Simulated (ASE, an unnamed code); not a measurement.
# A ladder of settings on 1/2<111> screw dislocation dipole in a Li-Ta solid solution (120 atoms)

Aim: see how far forces, energy and pressure of 1/2<111> screw dislocation dipole in a Li-Ta solid solution (120 atoms) move when the settings change, and what each change costs. A setting counts as converged where the r.m.s. difference of forces stays under 1 % of the r.m.s. force.

Calculated with the unnamed code; Kohn-Sham DFT, PBE, PAW (set soft_2), plane waves.

Report form: the programs' logs are mostly left out.

## Step 1: The starting structure

The cell holds 120 atoms: 90 Li and 30 Ta. Cell: a = 33.890 Å, b = 24.504 Å, c = 2.995 Å, α = 93.5°, β = 90.0°, γ = 90.0°. It derives from Li and Ta. Bcc Li lattice (a = 3.4589 Å, the value set for the mixture), x, y, z along [11-2], [-110], [111], 4 x 5 x 1 period; two opposite 1/2<111> screw dislocations along z, half a cell apart on one glide plane, laid by the isotropic elastic field summed over images, cell tilted by half the Burgers vector; 30 of 120 Li sites given to Ta at random (lattice constant by Vegard's rule between Li and Ta); not relaxed, displaced by a Gaussian of 0.02 Å.

What the set-up can't give: The cell is under 6 Å thick along one periodic direction, so every atom has periodic images of itself close by, which move with it. The host structure and its lattice constant were typed by rule, without a check against the phase diagram. No spin–orbit coupling is included, so levels derived from the heavy atoms are approximate.

## Step 2: Plane-wave single point

This run is the reference for what follows, at a cutoff of 420 eV.

Contents of input.yaml:

```yaml
crystal:
  lattice:
    - [33.89016, 0.0, 0.0]
    - [0.0, 24.45812, -1.49775]
    - [0.0, 0.0, 2.9955]
  atoms:
    - { symbol: Li, position: [0.87596, 0.0995, 0.17495] }
    - { symbol: Li, position: [0.9577, 0.10071, 0.48339] }
    - { symbol: Li, position: [0.75103, 0.99938, 0.16387] }
    - { symbol: Li, position: [0.83319, 0.0012, 0.4742] }
    - { symbol: Li, position: [0.91648, 0.99969, 0.82208] }
    - { symbol: Ta, position: [0.87435, 0.29986, 0.19459] }
    - { symbol: Ta, position: [0.95836, 0.30048, 0.4973] }
    - { symbol: Ta, position: [0.75068, 0.20074, 0.27475] }
    - { symbol: Ta, position: [0.83386, 0.19944, 0.55108] }
    - { symbol: Li, position: [0.91611, 0.19978, 0.85439] }
    - { symbol: Li, position: [0.62459, 0.09968, 0.24399] }
    - { symbol: Li, position: [0.70783, 0.09945, 0.56161] }
    - { symbol: Li, position: [0.79101, 0.10019, 0.88005] }
    - { symbol: Ta, position: [0.50044, 0.99984, 0.16945] }
    - { symbol: Li, position: [0.58289, 0.00138, 0.50868] }
    - { symbol: Li, position: [0.66629, 0.00016, 0.85031] }
    - { symbol: Ta, position: [0.87507, 0.5005, 0.10637] }
    - { symbol: Ta, position: [0.95813, 0.49907, 0.45126] }
    - { symbol: Li, position: [0.74988, 0.40048, 0.43264] }
    - { symbol: Ta, position: [0.83388, 0.40023, 0.53157] }
    - { symbol: Ta, position: [0.91622, 0.40102, 0.82605] }
    - { symbol: Li, position: [0.62482, 0.3004, 0.43548] }
    - { symbol: Ta, position: [0.709, 0.30124, 0.72894] }
    - { symbol: Li, position: [0.79084, 0.29882, 0.93993] }
    - { symbol: Ta, position: [0.50009, 0.20072, 0.352] }
    - { symbol: Li, position: [0.58214, 0.19975, 0.68265] }
    - { symbol: Li, position: [0.6668, 0.20062, 0.98359] }
    - { symbol: Li, position: [0.37488, 0.10015, 0.2449] }
    - { symbol: Li, position: [0.45845, 0.1001, 0.58462] }
    - { symbol: Li, position: [0.54189, 0.1001, 0.9322] }
    - { symbol: Li, position: [0.25071, 0.00015, 0.1564] }
    - { symbol: Li, position: [0.33296, 0.00035, 0.50088] }
    - { symbol: Li, position: [0.41646, 4.0e-05, 0.83541] }
    - { symbol: Li, position: [0.87541, 0.69963, 0.08001] }
    - { symbol: Li, position: [0.95857, 0.70049, 0.42172] }
    - { symbol: Li, position: [0.7501, 0.60061, 0.93279] }
    - { symbol: Li, position: [0.83318, 0.60003, 0.36341] }
    - { symbol: Li, position: [0.91685, 0.60069, 0.75045] }
    - { symbol: Li, position: [0.62521, 0.49893, 0.70632] }
    - { symbol: Li, position: [0.70738, 0.50092, 0.0882] }
    - { symbol: Li, position: [0.79165, 0.49937, 0.68178] }
    - { symbol: Li, position: [0.50116, 0.39848, 0.58026] }
    - { symbol: Li, position: [0.58429, 0.40028, 0.89523] }
    - { symbol: Ta, position: [0.66718, 0.39985, 0.21265] }
    - { symbol: Li, position: [0.37427, 0.30045, 0.42572] }
    - { symbol: Li, position: [0.45797, 0.30043, 0.77555] }
    - { symbol: Li, position: [0.54214, 0.30004, 0.11904] }
    - { symbol: Ta, position: [0.24994, 0.20071, 0.25511] }
    - { symbol: Ta, position: [0.33365, 0.20011, 0.63583] }
    - { symbol: Li, position: [0.41703, 0.20019, 0.00779] }
    - { symbol: Li, position: [0.12482, 0.09801, 0.178] }
    - { symbol: Li, position: [0.20962, 0.10036, 0.52502] }
    - { symbol: Ta, position: [0.29159, 0.0999, 0.88535] }
    - { symbol: Li, position: [0.99934, 0.99958, 0.13846] }
    - { symbol: Ta, position: [0.08348, 0.99976, 0.48304] }
    - { symbol: Ta, position: [0.16656, 0.00081, 0.81982] }
    - { symbol: Li, position: [0.87629, 0.89845, 0.11497] }
    - { symbol: Li, position: [0.95887, 0.90207, 0.45721] }
    - { symbol: Li, position: [0.75003, 0.79981, 0.06379] }
    - { symbol: Li, position: [0.83316, 0.80056, 0.41266] }
    - { symbol: Ta, position: [0.91592, 0.80026, 0.77039] }
    - { symbol: Li, position: [0.62576, 0.69991, 0.93266] }
    - { symbol: Li, position: [0.70867, 0.7002, 0.30917] }
    - { symbol: Li, position: [0.79162, 0.70095, 0.69648] }
    - { symbol: Ta, position: [0.50112, 0.60091, 0.8213] }
    - { symbol: Li, position: [0.58237, 0.60049, 0.15906] }
    - { symbol: Li, position: [0.66715, 0.60085, 0.52044] }
    - { symbol: Li, position: [0.37549, 0.49954, 0.72936] }
    - { symbol: Li, position: [0.45755, 0.49856, 0.02152] }
    - { symbol: Li, position: [0.54114, 0.49908, 0.37732] }
    - { symbol: Li, position: [0.24981, 0.3989, 0.30078] }
    - { symbol: Li, position: [0.33299, 0.39899, 0.86716] }
    - { symbol: Li, position: [0.41703, 0.39964, 0.24113] }
    - { symbol: Li, position: [0.12508, 0.30132, 0.18895] }
    - { symbol: Li, position: [0.20925, 0.30009, 0.56557] }
    - { symbol: Li, position: [0.29311, 0.29955, 0.00863] }
    - { symbol: Li, position: [0.99959, 0.19983, 0.17272] }
    - { symbol: Li, position: [0.08345, 0.20054, 0.5224] }
    [... 36 atom lines left out ...]
    - { symbol: Li, position: [0.29141, 0.90026, 0.77377] }
    - { symbol: Li, position: [1.0e-05, 0.79986, 0.10699] }
    - { symbol: Li, position: [0.08361, 0.79904, 0.4443] }
    - { symbol: Ta, position: [0.16721, 0.79984, 0.76177] }
    - { symbol: Ta, position: [0.04125, 0.69956, 0.76653] }
    - { symbol: Li, position: [0.04155, 0.89963, 0.78724] }
kpoints:
  mp_grid: { grid: [1, 1, 7] }
hamiltonian:
  xc: pbe
scf:
  occupations: { method: methfessel_paxton, width: 0.15 }
output:
  forces: true
  stress: true
  populations: true
  dos:
    method: { smearing: { sigma: 0.15 } }
    de: 0.1
    projected: { site_lists: { Li: [Li], Ta: [Ta] } }
  eigenvalues: true
  write_density: true
  write_potential: true
  volumetric_format: npy
  elf: true
```

Launch:

```
> dft run input.yaml --threads 4 --pin off --max-ram 8192MiB --backend cpu --events-out ev --progress --plain --runs-dir out
```

Elapsed: 5.2 min, on 4 threads of Intel Xeon Platinum 8488C (Sapphire Rapids), shared host; peak memory 6.8 GiB.

The program notes that it cut back its work space to fit the memory limit.

The run gave:

```yaml
free_energy: -316339.3085 eV
free_energy_per_atom: -2636.1609 eV/atom
scf_cycles: 10
pressure: -6.626 GPa
r_m_s_force_component: 0.4631 eV/Å
longest_force: 2.655 eV/Å
fermi_energy: 4.579 eV
levels_partly_filled_by_over_2_per_cent: 51
spilling_of_the_projection: 0.01826
```

The r.m.s. force component of 0.46 eV/Å and the pressure of -6.6 GPa set the scale for the differences below.

## Step 3: Cutoff 300 eV

The basis is cut, and this run measures the price in accuracy. It goes from 420 to 300 eV.

input.yaml, the sections that differ from step 2:

```yaml
output:
  forces: true
  stress: true
  populations: true
  dos:
    method: { smearing: { sigma: 0.1 } }
    de: 0.1
    projected: { site_lists: { Li: [Li], Ta: [Ta] } }
  eigenvalues: true
basis:
  ecutwfc: "300 eV"
# crystal, kpoints, hamiltonian, scf: as in step 2
```

The job ended after 3.2 min (4 threads; peak memory 6 GiB; 12 min of CPU time).

The program notes that the cutoff lies under the one recommended for these potentials.

Forces differ from the reference by 0.67 meV/Å r.m.s., 0.14 % of their size, well within a tolerance of 1 %; the energy by +5.1 meV/atom. The setting is coarser than the default on purpose.

## Step 4: Functional BLYP

BLYP pairs Becke exchange with LYP correlation, a common choice for molecules and liquids; it tends to underbind solids.

This step: Kohn-Sham DFT, BLYP, PAW (set soft_2), plane waves (unnamed code).

input.yaml: that of step 3 with these lines changed.

```diff
@@ -10,3 +10,3 @@
 hamiltonian:
-  xc: pbe
+  xc: blyp
 scf:
@@ -22,3 +22 @@
   eigenvalues: true
-basis:
-  ecutwfc: "300 eV"
```

Run time: 4.9 min. Hardware: 4 threads; peak memory 6.8 GiB; 19 min of CPU time.

Forces differ from the reference by 72 meV/Å r.m.s., 15 % of their size; the pressure by +0.84 GPa.

## Step 5: Support functions low

With localised support functions most steps grow linearly with size, though the diagonalisation grows faster unless the density matrix is cut; this run measures error and cost at this size. The level low gives here a grid of 144×96×12 points and a radius of 4.10 Å.

This step: Kohn-Sham DFT, PBE, PAW (set soft_2), localised support functions (low) (unnamed code).

input.yaml, the sections that differ from step 4:

```yaml
hamiltonian:
  xc: pbe
scf:
  occupations: { method: methfessel_paxton, width: 0.15 }
  eigensolver: { kind: { support_functions: { accuracy: low } } }
  max_iter: 150
output:
  forces: true
  stress: true
# crystal, kpoints: as in step 4
```

The job ended after 2.3 min (4 threads; peak memory 3.5 GiB).

The program notes that the band table was not solved further than the SCF left it and it switched symmetry off.

Keys that differ from the reference: support_functions.accuracy = "low" and scf.max_iter = 150.

Forces differ from the reference by 2 meV/Å r.m.s., 0.43 % of their size, within a tolerance of 1 %; the energy by -0.25 meV/atom.

## Step 6: Γ point alone

Γ alone is the cheapest sampling; it is sound only if the cell is large enough.

This step: Kohn-Sham DFT, PBE, PAW (set soft_2), plane waves (unnamed code).

input.yaml, the sections that differ from step 5:

```yaml
kpoints:
  mp_grid: { grid: [1, 1, 1] }
scf:
  occupations: { method: methfessel_paxton, width: 0.15 }
output:
  forces: true
  stress: true
  populations: true
  dos:
    method: { smearing: { sigma: 0.15 } }
    de: 0.1
    projected: { site_lists: { Li: [Li], Ta: [Ta] } }
  eigenvalues: true
# crystal, hamiltonian: as in step 5
```

It took 36 s on 4 threads; peak memory 3.5 GiB; 2.3 min of CPU time.

Forces differ from the reference by 451 meV/Å r.m.s., 97 % of their size, far over a tolerance of 1 %; the energy by -1090 meV/atom and the pressure by -1.6 GPa. The setting is coarser than the default on purpose.

## Step 7: The ladder side by side

Each row is set against the plane-wave reference (Kohn-Sham DFT, PBE, PAW (set soft_2), plane waves; r.m.s. force component 0.463 eV/Å). Energies are set beside the reference only for runs with its functional, potentials and electron count. The program adds a Pulay correction for the finite basis to its stress, so pressure follows the cutoff otherwise than in a code without one. Times are for 4 threads of Intel Xeon Platinum 8488C (Sapphire Rapids), shared host. The reference's time includes the DOS, ELF and grids, which some other runs skip.

```csv
run,"Δ force, r.m.s. (meV/Å)",share of r.m.s. force (%),Δ energy (meV/atom),Δ pressure (GPa),cycles,time,host memory (GiB)
reference,-,-,-,-,10,5.2 min,6.8
cutoff 300 eV,0.665,0.144,5.06,0.0085,11,3.2 min,6.0
functional BLYP,71.7,15.5,-,0.839,11,4.9 min,6.8
support functions low,2,0.432,-0.252,0.0035,9,2.3 min,3.5
Γ point alone,451,97.4,-1090,-1.56,16,36 s,3.5
```

## Step 8: The reference in detail

With the settings judged, the reference run is read for its physics.

Length of the force by element:

```csv
element,coordination,atoms,mean length of the force (eV/Å),spread,least,most
Li,all,90,0.183,0.0834,0.0258,0.356
Ta,all,30,1.39,0.715,0.122,2.65
```

States in the cell by windows of 0.5 eV, zero at the Fermi level; the larger projections on atomic orbitals stand beside the total:

```csv
from (eV),to (eV),total,Ta d,Li s,Ta s
-10,-6.5,0.0,0.0,0.0,0.0
-6.5,-6,0.3,0.0,0.0,0.2
-6,-5.5,0.9,0.0,0.1,0.7
-5.5,-5,2.3,0.1,0.6,1.6
-5,-4.5,4.9,0.2,1.4,3.2
-4.5,-4,5.3,0.4,1.8,3.1
-4,-3.5,7.9,0.9,2.4,4.5
-3.5,-3,9.4,1.8,3.5,4.0
-3,-2.5,13.2,2.9,6.4,3.6
-2.5,-2,22.2,7.9,10.1,3.7
-2,-1.5,32.3,15.5,13.2,2.5
-1.5,-1,47.2,30.2,13.1,1.8
-1,-0.5,43.2,28.9,9.8,1.5
-0.5,0,52.5,34.3,9.9,2.3
0,0.5,51.8,29.8,8.4,1.9
0.5,1,39.3,20.7,6.3,1.2
1,1.5,30.7,16.1,5.1,0.9
1.5,2,26.9,15.0,3.9,0.8
```

The stored curve holds about 242 of the 660 electrons; the rest, give or take the few that broadening carries across the Fermi level, lie in deeper levels below its range.

The levels nearest the highest filled one (over half full), pooled over k-points and spins:

```csv
level less the highest filled one (eV),occupation
-0.0273,1.32
-0.0196,1.24
-0.0155,1.19
-0.0136,1.17
-0.0077,1.10
0,1.02
0.0046,0.965
0.0149,0.849
0.0186,0.808
0.0225,0.765
0.0272,0.715
0.0284,0.701
```

ELF in the ab plane at fractional z = 0.442, with atoms of Li and Ta within 0.2 Å of it. It is the smooth field of the valence electrons, not physical close to the nuclei.

Ten even steps from '0' (0.31 × 1e-1) to '9' (8.59 × 1e-1), each cell a mean:
```
23442255653354323345653223553024214665445654
67665554333334444323224555434455554445653222
55322356542112442048700343112456542234640189
45555432345654333444444445554333334677543222
01465018821543233234552124422675752332000246
34566422212443233344443345542345433443222234
43233334543224553465542343111255555445531355
53233234553113432465662342000156544445642466
55444433223445555433234555433333467654322234
11354019940353100245544344553000014410793035
45555422335666433333456654333333445432122466
35432357753113564026513425656523541113676655
46533356553334666224313424655424542124677654
23455312214554444555532212444555666542222466
00244028821554322345511420377654456530010255
45676533334555544554443223456666543344555666
35643466630000354115401454433555107940254211
35554566664333454212223444565444422322345444
11344213312676656664225543354245422455434553
11355214511466545664225653242356522355334653
65444555554323455322223444444444322233454433
54333335530000354028702554433455400100331034
55444444322345566532224555555554432234665432
12442365563354333344531013664146303565445664
```
Columns run along a (16.0 Å, from fractional 0.00 to 0.47 of the cell), rows up along b (24.5 Å). Atoms in or near the plane, at fractional coordinates: Li at (0.33, 0.00), Li at (0.37, 0.30), Ta at (0.08, 0.00), Li at (0.42, 0.60), Li at (0.21, 0.50), Ta at (0.29, 0.50), Li at (0.08, 0.40), Li at (0.46, 0.90), Ta at (0.33, 0.80), Ta at (0.21, 0.70), Li at (0.08, 0.60), Li at (0.21, 0.90), Li at (0.08, 0.80).

Electrostatic potential energy in the ab plane at fractional z = 0.442, with atoms of Li and Ta within 0.2 Å of it. With pseudopotentials it is smooth inside the atoms' cores, unlike the true potential.

Ten even steps from '0' (-24 eV) to '9' (8 eV), each cell a mean:
```
99999754689999999999765579998657999999999999
99999999999999999867899998889999877899997678
99889999999999998411699975568999766789983116
99998766789999999989999999899999999999999999
99984000037998888999999999986215899988889999
99997433479999999999999999998778999999999999
99888999999999986212589987678999999999997568
98778999998899985211479986568999999999986457
99999999999999889999999999999999999998889999
99999876899984115999876789999888999851158999
98878899999998889999999999999999999988889999
61000379998899999999999974358999988899999999
63111489998899999999999985468999988999999999
88899999999998889999987889999999999864468999
58999999999997668999853479999999999630037998
99999999999999999999999999999999999988888899
99999999841158999989999998889998511489975335
99999999986689999999999999999999866899987667
25898532478999999997411137999888999999999986
25897310258999999997300027998778999999999985
99999988888999999988888899999999989999999888
99888999986578998534799999999999755789985237
99999999999999999988999999999999999999998889
89999633589999999998742368997335899999999999
```
Columns run along a (16.0 Å, from fractional 0.26 to 0.74 of the cell; values clipped at the 3rd and 97th percentile), rows up along b (24.5 Å). Atoms in or near the plane, at fractional coordinates: Li at (0.58, 0.00), Li at (0.62, 0.30), Li at (0.33, 0.00), Li at (0.37, 0.30), Li at (0.54, 0.50), Li at (0.71, 0.90), Li at (0.42, 0.60), Ta at (0.29, 0.50), Li at (0.46, 0.90), Ta at (0.33, 0.80).

Within 0.4 eV of the Fermi level the largest share is Ta d (74 % of the projected weight).

## Step 9: Distances and neighbours

These statistics describe the geometry on which the runs were made.

Density 4.05 g/cm³, 20.69 Å³ an atom.

g(r), total and by pair (bins of 0.2 Å):

```csv
r (Å),total,Li-Li,Li-Ta,Ta-Ta
2.80,0.27,0.18,0.40,0.27
3.00,6.79,7.48,4.75,12.57
3.20,0.53,0.53,0.43,1.06
3.40,2.69,2.85,2.50,2.45
3.60,1.12,1.03,1.21,1.39
3.80,0.06,0.05,0.07,0.00
4.00,0.03,0.02,0.05,0.00
4.20,0.02,0.01,0.02,0.00
4.40,0.02,0.00,0.06,0.00
4.60,0.15,0.16,0.15,0.10
4.80,1.99,1.97,2.01,1.97
5.00,1.83,1.86,1.83,1.69
5.20,0.17,0.15,0.16,0.33
5.40,0.26,0.24,0.24,0.52
5.60,2.00,1.97,2.04,1.94
5.80,3.38,3.40,3.47,2.61
6.00,1.83,1.96,1.43,2.96
6.20,0.25,0.22,0.26,0.41
6.40,0.10,0.08,0.13,0.05
6.60,0.13,0.13,0.12,0.25
6.80,0.39,0.38,0.44,0.19
7.00,0.40,0.38,0.46,0.27
7.20,0.33,0.35,0.28,0.42
7.40,1.15,1.05,1.26,1.27
7.60,3.13,3.22,3.07,2.71
7.80,1.72,1.74,1.69,1.77
```

The surroundings of Ta48, which bears the longest force, nearest first, numbered as they follow in the input and with coordinates relative to it.

```csv
atom,x,y,z,distance (Å),Fx,Fy,Fz (eV/Å)
Ta48,0.00,0.00,0.00,0.00,2.25,-1.41,-0.10
Li75,-1.38,2.43,0.78,2.90,-0.12,0.03,0.04
Li76,1.46,2.42,-0.89,2.96,-0.05,-0.23,-0.01
Li52,-1.37,-2.45,0.96,2.97,-0.02,-0.03,-0.10
Ta48,0.00,0.00,-3.00,3.00,2.25,-1.41,-0.10
Ta48,0.00,0.00,3.00,3.00,2.25,-1.41,-0.10
Ta53,1.41,-2.47,-0.96,3.00,0.09,2.39,0.09
Ta49,2.84,-0.01,1.14,3.06,-2.27,-1.19,0.02
Li79,-2.82,-0.04,-1.18,3.06,0.13,0.04,-0.04
Li79,-2.82,-0.04,1.82,3.36,0.13,0.04,-0.04
Ta49,2.84,-0.01,-1.85,3.39,-2.27,-1.19,0.02
Li52,-1.37,-2.45,-2.04,3.47,-0.02,-0.03,-0.10
Ta53,1.41,-2.47,2.04,3.50,0.09,2.39,0.09
Li76,1.46,2.42,2.11,3.53,-0.05,-0.23,-0.01
Li75,-1.38,2.43,-2.21,3.57,-0.12,0.03,0.04
```

## Step 10: Summary of results

```
free energy per atom        : -2636.1609 eV/atom
density                     : 4.048 g/cm³
pressure                    : -6.626 GPa
r.m.s. force component      : 0.4631 eV/Å
wall time of the 5 DFT runs : 16 min
```

No finished run tests a higher cutoff or a denser k-mesh on its own, so convergence there is open, and in a cell without a clear gap sampling can be the largest error. Of the numerical variants, cutoff 300 eV (0.14 %) and support functions low (0.43 %) stay within 1 % of the reference; Γ point alone (97 %) lies over 1 %. The change to functional BLYP moves the forces by 72 meV/Å r.m.s. (15 %). Differences between support functions and plane waves include what basis error the plane-wave run still has.

51 levels are partly filled, by over 2 % (on the run's k-points), as in a metal.

What to keep in mind: The geometry was built by rule, was displaced at random and isn't relaxed at this level: its force components are 0.46 eV/Å r.m.s. The stress is far from hydrostatic: its diagonal is -4.1, -4.1, -11.6 GPa, compression counted positive. The pressure of -6.6 GPa says that the cell would shrink at this level of theory.

[Logs are printed without paths, hosts, clocks, repeated set-up lines and the standing remarks that a program may print on its own settings, such as how far it seeks lower states.]

[Hosts, paths, dates, database ids (printed as entryN), source tags and the programs' standing remarks are cut or masked in the printed files.]
